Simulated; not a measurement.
# Simulated STM of Ti(0001)-c(4x2)-Cl, hcp site, part 2 of 3

Aim: Tersoff-Hamann images and vacuum spectra of Ti(0001)-c(4x2)-Cl, hcp site.

Plane-wave DFT, LDA, built-in PAW (the session's first sound run).

So far. Step 2 (Relaxing the slab): The work function of the upper face is 4.28 eV.

## Step 3: Images and spectra

This step: plane-wave DFT, LDA, built-in PAW; Tersoff-Hamann images.

In the Tersoff-Hamann model the current follows the density of the states between the Fermi level and the bias, at the tip's place. That density is a faint tail, so the mesh is dense, empty bands are added and converged tightly, and narrow windows give the spectrum.

File input.yaml:

```yaml
crystal:
  lattice:
    - [5.9, 0.0, 0.0]
    - [0.0, 5.1095498823, 0.0]
    - [0.0, 0.0, 26.0855749784]
  atoms:
    - { symbol: Ti, position: [0.0, 0.33333333, 0.3258505901] }
    - { symbol: Ti, position: [0.25, 0.83333333, 0.3258505901] }
    - { symbol: Ti, position: [0.5, 0.33333333, 0.3258505901] }
    - { symbol: Ti, position: [0.75, 0.83333333, 0.3258505901] }
    - { symbol: Ti, position: [0.0, 0.0, 0.4156435121] }
    - { symbol: Ti, position: [0.25, 0.5, 0.4156435121] }
    - { symbol: Ti, position: [0.5, 0.0, 0.4156435121] }
    - { symbol: Ti, position: [0.75, 0.5, 0.4156435121] }
    - { symbol: Ti, position: [0.0, 0.3399256549, 0.5044492978] }
    - { symbol: Ti, position: [0.2571790173, 0.8287094498, 0.5005689814] }
    - { symbol: Ti, position: [0.5, 0.3277812667, 0.5045835378] }
    - { symbol: Ti, position: [0.7428209827, 0.8287094498, 0.5005689814] }
    - { symbol: Ti, position: [0.0, -0.0167430632, 0.5782301742] }
    - { symbol: Ti, position: [0.2540609272, 0.5199667854, 0.5860446792] }
    - { symbol: Ti, position: [0.5, -0.0040387122, 0.5839755252] }
    - { symbol: Ti, position: [0.7459390728, 0.5199667854, 0.5860446792] }
    - { symbol: Cl, position: [0.5, 0.3213668472, 0.651686852] }
kpoints:
  mp_grid: { grid: [10, 12, 1] }
hamiltonian:
  xc: lda
scf:
  occupations: { method: fermi_dirac, width: 0.05 }
  convergence: { dr2_threshold: 1.0e-09 }
  n_extra_bands: 33
efield:
  axis: 3
  dipole_correction: true
  ramp_position: 0.97
  ramp_width: 0.06
output:
  band_densities:
    - { e_range: [-0.05, 0] }
    - { e_range: [-0.4, 0] }
    - { e_range: [-1.2, 0] }
    - { e_range: [0, 0.05] }
    - { e_range: [0, 0.4] }
    - { e_range: [0, 1.2] }
    - { e_range: [-2.0, -1.8] }
    - { e_range: [-1.8, -1.6] }
    - { e_range: [-1.6, -1.4] }
    - { e_range: [-1.4, -1.2] }
    - { e_range: [-1.2, -1.0] }
    - { e_range: [-1.0, -0.8] }
    - { e_range: [-0.8, -0.6] }
    - { e_range: [-0.6, -0.4] }
    - { e_range: [-0.4, -0.2] }
    - { e_range: [-0.2, 0.0] }
    - { e_range: [0.0, 0.2] }
    - { e_range: [0.2, 0.4] }
    - { e_range: [0.4, 0.6] }
    - { e_range: [0.6, 0.8] }
    - { e_range: [0.8, 1.0] }
    - { e_range: [1.0, 1.2] }
    - { e_range: [1.2, 1.4] }
    - { e_range: [1.4, 1.6] }
    - { e_range: [1.6, 1.8] }
    - { e_range: [1.8, 2.0] }
  band_residual_tolerance: 0.0001
  dos: { projected: true, e_range: [-5, 4] }
  write_potential: true
  write_density: true
  volumetric_format: npy
```

Command:

```bash
dft run input.yaml --threads 4 --pin off --max-ram 6144MiB --backend cpu --events-out ev --progress --plain --runs-dir out
```

Numbers of over 12 decimals in the logs are rounded to 6 here.

What it wrote:

```text
[...]
Crystal: 17 atoms, lattice volume = 786.385 Å³
Basis set: ecut = 420 eV, 15389 PW (Γ)
Bands: 133, of which v1, the nominal top of the filled ones, is band 100 counted from 1 (99 counted from 0)
Symmetry: 2 space group operations
[...]
k-points: 42 of 120 (time reversal used)
[...]
SCF iter   1: F=—  HF=-40243.477167 eV  |F-HF|=—  |Δ(HF+E_count)|=         —  Δρ=6.65e-3  dr2=1.82e0  ethr=1.77e-3  p=0.056 e·Å  D=1.29e-2 V/Å  ΔV_dip=-0.34 eV  dr2_dipole=5.69e-1  V_vac-E_F(+/−)=4.05/4.39 eV  ⟨swp⟩=9.4  Hψ=26681  notcnv=0  defer=9
[...]
SCF iter  12: F=-40243.436040 eV  HF=-40243.436040 eV  |F-HF|=1.96e-10  |Δ(HF+E_count)|=  2.18e-10  Δρ=1.46e-7  dr2=1.61e-10  ethr=1.00e-12  p=0.062 e·Å  D=1.42e-2 V/Å  ΔV_dip=-0.37 eV  dr2_dipole=6.62e-12  V_vac-E_F(+/−)=4.28/4.65 eV  ⟨swp⟩=18.6  Hψ=15978  notcnv=0
SCF 1 converged in 12 iterations: F = -40243.436040 eV  dr2 = 1.61e-10
[...]
NSCF: frozen V_eff on 42 k-points
efield: sawtooth ramp at fractional position 0.9700 (kept from the solve that this one continues, or follows in the run), width 0.0600; the density the first Hamiltonian is built on has a dipole p = 0.062 e·Å; the dipole correction subtracts the counter field D = 1.42e-2 V/Å, which shifts the + side's vacuum level by -0.37 eV against the − side's; the planar-averaged density in the ramp window peaks in size at 3.5e-6 e/Å³
[...]
SCF converged after 12 iterations
Free energy (F): -40243.436040 eV
[...]
Internal energy: -40243.183534 eV  (E = F + TS)
E sigma→0 (E₀):  -40243.309787 eV
Entropy (-TS):   -0.252507 eV (-14.853 meV/atom)
Fermi energy:    2.126747 eV
Dipole field:    D = 0.014227 V/Å  (p = 0.061829 e·Å, saw-weighted, corrected)
Work function:   Φ+ = 4.2760 eV   Φ− = 4.6471 eV
[...]
--- Band table (eV; the first three rows and the last of 42) ---
  k-point 0: bands = [... 96 lower, 1.9203, 2.0496, 2.1658, 2.2366, 2.2707, 2.3060, 2.3189, 2.4362, ... 29 higher]
  k-point 1: bands = [... 96 lower, 1.9700, 2.0795, 2.1720, 2.2020, 2.2596, 2.3522, 2.4404, 2.4698, ... 29 higher]
  k-point 2: bands = [... 96 lower, 2.1038, 2.1351, 2.1799, 2.2896, 2.3116, 2.3758, 2.4320, 2.4947, ... 29 higher]
  k-point 41: bands = [... 96 lower, 1.7209, 1.7710, 1.8614, 1.8654, 1.8812, 1.9021, 2.1030, 2.2877, ... 29 higher]
--- Band densities, each state counted as filled ---
  window                                       electrons  max residual (eV)  cut levels
  e_range: [-0.05, 0]                           1.866667             2.6e-6           0
  e_range: [-0.4, 0]                            9.933333             2.6e-6           0
  e_range: [-1.2, 0]                           29.016667             2.6e-6           0
  e_range: [0, 0.05]                            1.100000             8.4e-6           0
  e_range: [0, 0.4]                            13.850000             1.2e-5           0
  e_range: [0, 1.2]                            40.766667             3.3e-5           0
  e_range: [-2, -1.8]                           4.283333             2.2e-6           0
  e_range: [-1.8, -1.6]                         4.783333             2.6e-6           0
  e_range: [-1.6, -1.4]                         3.016667             1.8e-6           0
  e_range: [-1.4, -1.2]                         4.183333             2.1e-6           0
  e_range: [-1.2, -1]                           3.216667             2.1e-6           0
  e_range: [-1, -0.8]                           5.400000             2.0e-6           0
  e_range: [-0.8, -0.6]                         7.400000             2.2e-6           0
  e_range: [-0.6, -0.4]                         3.066667             2.4e-6           0
  e_range: [-0.4, -0.2]                         3.916667             2.4e-6           0
  e_range: [-0.2, 0]                            6.016667             2.6e-6           0
  e_range: [0, 0.2]                             6.300000             1.2e-5           0
  e_range: [0.2, 0.4]                           7.550000             1.2e-5           0
  e_range: [0.4, 0.6]                           5.983333             3.2e-5           0
  e_range: [0.6, 0.8]                           7.216667             3.4e-5           0
  e_range: [0.8, 1]                             7.783333             3.5e-5           0
  e_range: [1, 1.2]                             5.933333             3.3e-5           0
  e_range: [1.2, 1.4]                           6.733333             2.3e-6           0
  e_range: [1.4, 1.6]                           4.383333             2.4e-6           0
  e_range: [1.6, 1.8]                           4.516667             2.0e-6           0
  e_range: [1.8, 2]                             5.150000             1.7e-6           0
```

Run time: 6.6 min. Hardware: 4 threads of Arm Neoverse V2, shared host; peak memory 5.4 GiB.

This step gave:

```
energy at zero smearing        : -40243.3098 eV
work function, upper face      : 4.276 eV
work function, lower face      : 4.647 eV
dipole along the normal        : 0.06183 e·Å
decay constant at -0.05 V      : 1.159 Å⁻¹
decay constant at -0.4 V       : 1.170 Å⁻¹
decay constant at -1.2 V       : 1.211 Å⁻¹
decay constant at +0.05 V      : 1.109 Å⁻¹
decay constant at +0.4 V       : 1.145 Å⁻¹
decay constant at +1.2 V       : 1.086 Å⁻¹
step between the vacuum levels : -0.3711 eV
```

Tip height over the top atom over a1 and a2. Constant current at the density 1.933e-08 e/Å^3, sample bias +0.05 V.

Ten even steps from '0' (4.72 Å) to '9' (5.14 Å):
```
88887766655566677888
99988777666667778899
99998877766677788999
99998877666667788999
99998877666667788999
99998876655566788999
99998766554556678999
99988765443445678899
99887654322234567889
88876543211123456788
88776542100012456778
77765432100012345677
77765432000002345677
77665432100012345667
77665432211122345667
77766543322233456677
77776654444444566777
88877665555555667788
```
Columns: a1 from 0 to 0.95; rows upwards: a2 from 0 to 0.944.

Tip height over the top atom over a1 and a2. Constant current at the density 1.136e-05 e/Å^3, sample bias +0.4 V.

Ten even steps from '_' (2.83 Å) to '@' (3.14 Å):
```
%%%%####****++++++++++++++++++****####%%
%%%%%%%%##****++++++++++++++****##%%%%%%
@@@@@@%%%%##****++++++++++****##%%%%@@@@
@@@@@@@@%%##**++==========++**##%%@@@@@@
@@@@@@@@%%##**++==--::--==++**##%%@@@@@@
@@@@@@@@%%##++==::......::==++##%%@@@@@@
@@@@@@%%##**++--::______::--++**##%%@@@@
@@@@%%%%##**==--..______..--==**##%%%%@@
@@%%%%##**++==--....__....--==++**##%%%%
%%%%##**++==--::::::::::::::--==++**##%%
####**++==--::::::------::::::--==++**##
##****==--::..::----------::..::--==****
****++==::..__..::--==--::..__..::==++**
**++==--..____..::--==--::..____..--==++
**++==--..____..::--==--::..____..--==++
****++==::......----==----......::==++**
****++++----::----======----::----++++**
####****++========++++++========++****##
```
Columns: a1 from 0 to 0.95; rows upwards: a2 from 0 to 0.944.

Tip height over the top atom over a1 and a2. Constant current at the density 5.370e-07 e/Å^3, sample bias +1.2 V.

Values in Å, 12 rows by 16 columns, each cell a mean:
```
5.12 5.11 5.09 5.06 5.02 4.98 4.94 4.92 4.91 4.92 4.95 4.98 5.03 5.06 5.09 5.11
5.14 5.13 5.11 5.08 5.04 5.00 4.97 4.94 4.93 4.94 4.97 5.01 5.05 5.09 5.11 5.13
5.15 5.15 5.13 5.10 5.05 5.01 4.98 4.95 4.94 4.95 4.98 5.02 5.07 5.10 5.13 5.15
5.16 5.15 5.13 5.10 5.05 5.01 4.97 4.93 4.92 4.94 4.97 5.02 5.07 5.11 5.13 5.15
5.15 5.14 5.12 5.09 5.03 4.98 4.93 4.90 4.88 4.90 4.94 4.99 5.05 5.09 5.12 5.14
5.14 5.13 5.10 5.07 5.01 4.95 4.90 4.86 4.84 4.86 4.91 4.96 5.03 5.07 5.11 5.13
5.11 5.10 5.07 5.03 4.97 4.91 4.85 4.81 4.79 4.81 4.86 4.92 4.99 5.04 5.08 5.10
5.09 5.07 5.05 5.00 4.94 4.87 4.82 4.77 4.76 4.78 4.82 4.88 4.96 5.01 5.05 5.08
5.06 5.05 5.02 4.98 4.91 4.85 4.80 4.75 4.74 4.76 4.80 4.86 4.93 4.99 5.03 5.06
5.06 5.05 5.02 4.98 4.91 4.86 4.80 4.77 4.76 4.77 4.81 4.87 4.93 4.98 5.02 5.05
5.07 5.06 5.03 5.00 4.94 4.89 4.85 4.82 4.80 4.82 4.85 4.90 4.96 5.00 5.04 5.06
5.09 5.08 5.05 5.02 4.97 4.93 4.89 4.86 4.85 4.87 4.90 4.94 4.99 5.03 5.06 5.08
```
Columns: a1 from 0 to 0.95; rows upwards: a2 from 0 to 0.944.

Tip height over the top atom over a1 and a2. Constant current at the density 1.447e-08 e/Å^3, sample bias -0.05 V.

Ten even steps from '0' (4.76 Å) to '9' (5.15 Å):
```
88776655444445566778
88887665555555667888
99887766555556677889
99988766555556678899
99988765544455678899
99998765444445678999
99988765433345678899
99987654322234567899
99987653211123567899
99876543110113456789
88876532100012356788
88765431000001345678
77765421000001245677
77665421100011245667
77665432111112345667
77665433222223345667
77765543333333455677
77766554443444556677
```
Columns: a1 from 0 to 0.95; rows upwards: a2 from 0 to 0.944.

Density over a1 and a2. Constant height 5 Å over the top atom, sample bias +0.05 V.

Ten even steps from '0' (1.13 × 1e-8 e/Å³) to '9' (2.65 × 1e-8 e/Å³):
```
88776655444445566778
88877665554555667788
99887766555556677889
99988766555556678899
99988765544455678899
99987765444445677899
99987654333334567899
99876543322233456789
88776543211123456778
87765432110112345677
77654321000001234567
66654321000001234566
66543221000001223456
65543221000001223455
65544321100011234455
66554332111112334556
66655433222223345566
77765544333334455677
```
Columns: a1 from 0 to 0.95; rows upwards: a2 from 0 to 0.944.

Table of local density of states 4 A over the top atom by energy, zero at the Fermi level; values in e/(Å³ eV):

```
energy (eV)  mean over the cell  over Cl (atom 17)  over Ti (atom 13)
      -1.90              3.1e-7             9.6e-7             9.5e-8
      -1.70              4.4e-7             1.5e-6             9.5e-8
      -1.50              5.9e-7             2.2e-6             9.6e-8
      -1.30              3.0e-7             9.7e-7             8.2e-8
      -1.10              3.0e-7             8.8e-7             1.4e-7
      -0.90              4.0e-7             5.4e-7             4.9e-7
      -0.70              5.9e-7             1.1e-6             5.8e-7
      -0.50              9.1e-7             8.2e-7             9.1e-7
      -0.30              2.7e-6             9.1e-7             3.8e-6
      -0.10              1.9e-6             1.0e-6             2.4e-6
      -0.03              2.9e-6             1.5e-6             3.4e-6
       0.03              3.5e-6             1.4e-6             4.2e-6
       0.10              2.4e-6             1.0e-6             3.1e-6
       0.30              3.2e-6             2.9e-6             3.6e-6
       0.50              2.4e-6             1.6e-6             2.5e-6
       0.70              4.1e-6             1.7e-6             4.8e-6
       0.90              4.7e-6             2.9e-6             4.9e-6
       1.10              6.1e-6             3.3e-6             8.2e-6
       1.30              4.4e-6             5.2e-6             4.1e-6
       1.50              2.7e-6             4.3e-6             2.0e-6
       1.70              8.6e-6             1.4e-5             9.1e-6
```

States from -1.2 to 0 eV. Planar mean of the window's density against height over the top atom:

```
height over the top atom (Å)  planar mean of the window's density (e/Å³)
                        1.50                                      6.7e-4
                        1.75                                      3.6e-4
                        2.00                                      1.9e-4
                        2.25                                      1.0e-4
                        2.50                                      5.4e-5
                        2.75                                      2.9e-5
                        3.00                                      1.6e-5
                        3.25                                      8.5e-6
                        3.50                                      4.6e-6
                        3.75                                      2.5e-6
                        4.00                                      1.4e-6
                        4.25                                      7.5e-7
                        4.50                                      4.1e-7
                        4.75                                      2.3e-7
                        5.00                                      1.2e-7
                        5.25                                      6.9e-8
                        5.50                                      3.8e-8
                        5.75                                      2.1e-8
                        6.00                                      1.2e-8
                        6.25                                      6.5e-9
                        6.50                                      3.6e-9
                        6.75                                      2.0e-9
                        7.00                                      1.1e-9
                        7.25                                     6.7e-10
```

Projected DOS per atom over height of the atomic layer and energy from the Fermi level. Layers: Ti4 Ti4 Ti4 Ti4 Cl from below.

Ten even steps from '_' (0.02 states/eV) to '@' (2.97 states/eV), each cell a mean:
```
++==--==__
****++==__
++**####__
##****##__
@@++++##__
@@++==**__
##--::++__
====::==__
****++**__
==::--==__
::--==--__
--==++==__
::--==--__
..----::__
....::..__
......____
__________
__________
__________
__________
__________
__________
```
Columns: height of the atomic layer (Å) from 8.5 to 17.0 (not evenly spaced); rows upwards: energy from the Fermi level (eV) from -4.97 to 1.75.

Band density in the ca plane at fractional y = 0.321, with atoms of Ti and Cl within 0.2 Å of it.

Ten steps, logarithmic in the rise over the least value, from '0' (0.000 Å⁻³) to '9' (0.079 Å⁻³), each cell a mean:
```
79964322234457775333444321100000000000000000
67753322233345554333444321100000000000000000
55433333333333233333444321000000000000000000
44333344333222222233444321000000000000000000
44333333333332222233333221100000000000000000
56543222344333333333321122100000000000000000
78863222344445664333210133210000000000000000
89974222334457775333210113310000000000000000
79964222334456774333210123310000000000000000
67653222344444443333211123210000000000000000
54433333343333222233332222100000000000000000
44333344333322122233443321000000000000000000
54333333333332222233444321000000000000000000
56543332333334343333444321100000000000000000
78864322233456665333444321100000000000000000
89974322234457875333444321100000000000000000
```
Columns run along c (16.0 Å, from fractional 0.31 to 0.93 of the cell), rows up along a (5.9 Å). Atoms in or near the plane, at fractional coordinates: Ti at (0.33, 0.00), Ti at (0.33, 0.50), Ti at (0.50, 0.00), Ti at (0.50, 0.50), Cl at (0.65, 0.50).

Band density in the ca plane at fractional y = 0.321, with atoms of Ti and Cl within 0.2 Å of it.

Ten steps, logarithmic in the rise over the least value, from '0' (0.00 Å⁻³) to '9' (0.41 Å⁻³), each cell a mean:
```
79964322333457775333444321100000000000000000
67753322333445554333444321100000000000000000
55433333333333333334444321000000000000000000
44433334333322222334443321000000000000000000
54433333333322222334433211000000000000000000
56543323333333333333321122100000000000000000
78863322333445664333311123310000000000000000
89974322334457875333311113421000000000000000
79964322333456775333311123320000000000000000
67753322333344543333321122210000000000000000
55443333333333223334332211100000000000000000
44433334333322222334443221000000000000000000
54433333333332222334444321000000000000000000
56543323333334443334444321100000000000000000
78864322333456765333444321100000000000000000
89974322234457875333444321100000000000000000
```
Columns run along c (16.0 Å, from fractional 0.31 to 0.93 of the cell), rows up along a (5.9 Å). Atoms in or near the plane, at fractional coordinates: Ti at (0.33, 0.00), Ti at (0.33, 0.50), Ti at (0.50, 0.00), Ti at (0.50, 0.50), Cl at (0.65, 0.50).

Band density in the ca plane at fractional y = 0.321, with atoms of Ti and Cl within 0.2 Å of it.

Values in units of 1e-1 Å⁻³, 9 rows by 16 columns, each cell a mean:
```
4.7 1.5 1.0 0.8 1.5 3.1 0.7 0.6 0.3 0.1 0.0 0.0 0.0 0.0 0.0 0.0
0.9 0.6 0.7 0.6 0.5 0.7 0.5 0.6 0.2 0.0 0.0 0.0 0.0 0.0 0.0 0.0
0.8 0.5 0.7 0.6 0.5 0.6 0.5 0.6 0.2 0.1 0.0 0.0 0.0 0.0 0.0 0.0
3.6 1.3 0.9 0.8 1.1 2.4 0.6 0.4 0.1 0.2 0.0 0.0 0.0 0.0 0.0 0.0
7.2 2.0 1.1 0.9 1.8 4.6 0.7 0.4 0.1 0.4 0.1 0.0 0.0 0.0 0.0 0.0
2.1 0.9 0.8 0.7 0.8 1.4 0.6 0.4 0.1 0.2 0.0 0.0 0.0 0.0 0.0 0.0
0.7 0.5 0.7 0.6 0.5 0.6 0.5 0.6 0.2 0.0 0.0 0.0 0.0 0.0 0.0 0.0
1.4 0.7 0.8 0.7 0.7 1.0 0.6 0.6 0.3 0.1 0.0 0.0 0.0 0.0 0.0 0.0
6.5 1.9 1.0 0.8 1.9 4.3 0.7 0.6 0.3 0.1 0.0 0.0 0.0 0.0 0.0 0.0
```
Columns run along c (16.0 Å, from fractional 0.31 to 0.93 of the cell), rows up along a (5.9 Å). Atoms in or near the plane, at fractional coordinates: Ti at (0.33, 0.00), Ti at (0.33, 0.50), Ti at (0.50, 0.00), Ti at (0.50, 0.50), Cl at (0.65, 0.50).

By hand: a state at energy E under a flat barrier decays with κ = 0.512 √(barrier in eV) Å⁻¹. For the window at +0.05 V the mean barrier is 4.28 − (+0.03) = 4.25 eV, so κ = 1.06 Å⁻¹ for states at the zone centre; the fit gives 1.11 Å⁻¹. It is larger, as for states with momentum along the surface, which decay faster.

Over the biases and setpoints the corrugation runs from 0.28 to 0.67 Å.

(Continued in part 3 of 3.)

[Logs are printed without paths, hosts, clocks, repeated set-up lines and the standing remarks that a program may print on its own settings, such as how far it seeks lower states.]

[Hosts, paths, dates, database ids (printed as entryN), source tags and the programs' standing remarks are cut or masked in the printed files.]
